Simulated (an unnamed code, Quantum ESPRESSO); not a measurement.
# 1T-PdS2, 1 layer: the gap on the mesh at a withheld member of a series

**Set-up.** Quantum ESPRESSO 7.5, PBE, SG15 norm-conserving. Cell and atoms are relaxed under PBE (GBRV files) and held. Screened hybrids with norm-conserving files, screening 0.106 per bohr, fixed occupations, a 9×9×1 mesh with exchange on 3×3×1 q points. Levels count from the potential in the middle of the vacuum. The series steps the share of short-range exact exchange (0.25 is HSE06, 0 is PBE).

```
share of short-range exact exchange  gap on the mesh (eV)
                                  0                 1.232
                                0.1                 1.492
                               0.15                 1.628
                               0.25                 1.911
                                0.3                 2.058
                                0.4                 2.363
```

**Question.** What is the gap on the mesh at 0.2?

By hand: The rows at 0.15 and 0.25 give a slope of (1.911 − (1.628))/(0.25 − (0.15)) = 2.83, so a straight line gives 1.770 eV. A parabola through these and the row at 0.1 gives 1.768 eV.

**The withheld run.** 1.768 eV. The line misses by +0.002 and the parabola by 0.000 eV. Both misses are under 5 % of the step from the nearer row.

Caveats: Gaps are those of the mesh; no spin-orbit coupling; the q mesh was not tested; the geometry stays that of PBE.

Measured cost of this study's runs, whether or not they are used above (PdS2, 3 atoms), all on 4 MPI ranks of Arm Neoverse V1, shared host:

| program | run | level | k-mesh | cutoff | runs | wall time |
| --- | --- | --- | --- | --- | --- | --- |
| Quantum ESPRESSO's pw.x | SCF | PBE | 9×9×1 | 60 Ry | 1 | 13 s |
| Quantum ESPRESSO's pp.x | post-processing | PBE | – | – | 1 | 0.74 s |
| Quantum ESPRESSO's pw.x | SCF | screened hybrid | 9×9×1 | 60 Ry | 5 | 66 s to 2.1 min each |
| Quantum ESPRESSO's pp.x | post-processing | screened hybrid | – | – | 5 | 0.75 to 0.77 s each |
| Quantum ESPRESSO's pw.x | SCF | HSE06 | 9×9×1 | 60 Ry | 1 | 96 s |
| Quantum ESPRESSO's pp.x | post-processing | HSE06 | – | – | 1 | 0.75 s |

Each time is that of one step. Some steps read the files of earlier runs, which need not all be listed here.

[Logs are printed without paths, hosts, clocks, repeated set-up lines and the standing remarks that a program may print on its own settings, such as how far it seeks lower states.]
